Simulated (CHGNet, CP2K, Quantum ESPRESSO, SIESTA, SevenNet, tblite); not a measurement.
# Bulk modulus two ways: random wurtzite alloy of AlN and GaN (72 atoms), tblite GFN1-xTB

The cell holds 72 atoms (27 Ga, 36 N and 9 Al). Recipe: wurtzite AlN, 3 x 3 x 2 conventional cells, 27 of 36 Al sites given to Ga at random (x = 0.750), lattice by Vegard's rule (a = 3.17 Å, c = 5.134 Å); not relaxed, displaced by a Gaussian of 0.02 Å. Then the atoms were relaxed with SevenNet 0 in the fixed cell.

Calculated with tblite 0.8.0: tblite GFN1-xTB, tight binding with its own dispersion term; k-points Γ. The cell is scaled evenly by ±3 % in volume, with fractional positions held.

```
volume (Å³/atom)  energy less the middle row's (meV/atom)  pressure (GPa)
          10.834                                   43.533          23.792
          11.169                                    0.000          17.985
          11.504                                  -32.312          13.040
```

Task: Find the bulk modulus at the middle volume from the pressures and from the energies, and check the printed pressure against the slope of the energy (1 meV/Å³ = 0.16022 GPa).

**Working.**

The step is h = 0.3351 Å³. From pressures: B = −V dP/dV = 11.169 × (23.792 − (13.040)) / (2 × 0.3351) = 179 GPa.

From energies: B = V d²E/dV² = 11.169 × (43.533 + (-32.312)) / 0.3351² = 1116 meV/Å³ = 179 GPa.

Slope: P = −dE/dV = −(-32.312 − (43.533)) / (2 × 0.3351) = 113 meV/Å³ = 18.13 GPa, against 17.99 GPa printed.

The two moduli agree within 0 %.

A central difference over ±3 % overstates P by about B(1 + B′)(0.03)²/6, some 0.13 GPa for B′ = 4.

Limits: three points, a static cell at zero temperature, the cell shape held; the modulus is that at 18.0 GPa, not at zero pressure.

Measured cost of this study's runs, whether or not they are used above (AlGa3N4, 72 atoms), on shared hosts:

| program | run | level | k-mesh | hardware | runs | wall time |
| --- | --- | --- | --- | --- | --- | --- |
| tblite | single point | GFN1-xTB | 1×1×1 | 1 thread of Arm Neoverse V1 | 3 | 7.6 to 7.9 s each |

[Logs are printed without paths, hosts, clocks, repeated set-up lines and the standing remarks that a program may print on its own settings, such as how far it seeks lower states.]

[Hosts, paths, dates, database ids (printed as entryN), source tags and the programs' standing remarks are cut or masked in the printed files.]

[This study's Quantum ESPRESSO runs used version 7.5.]
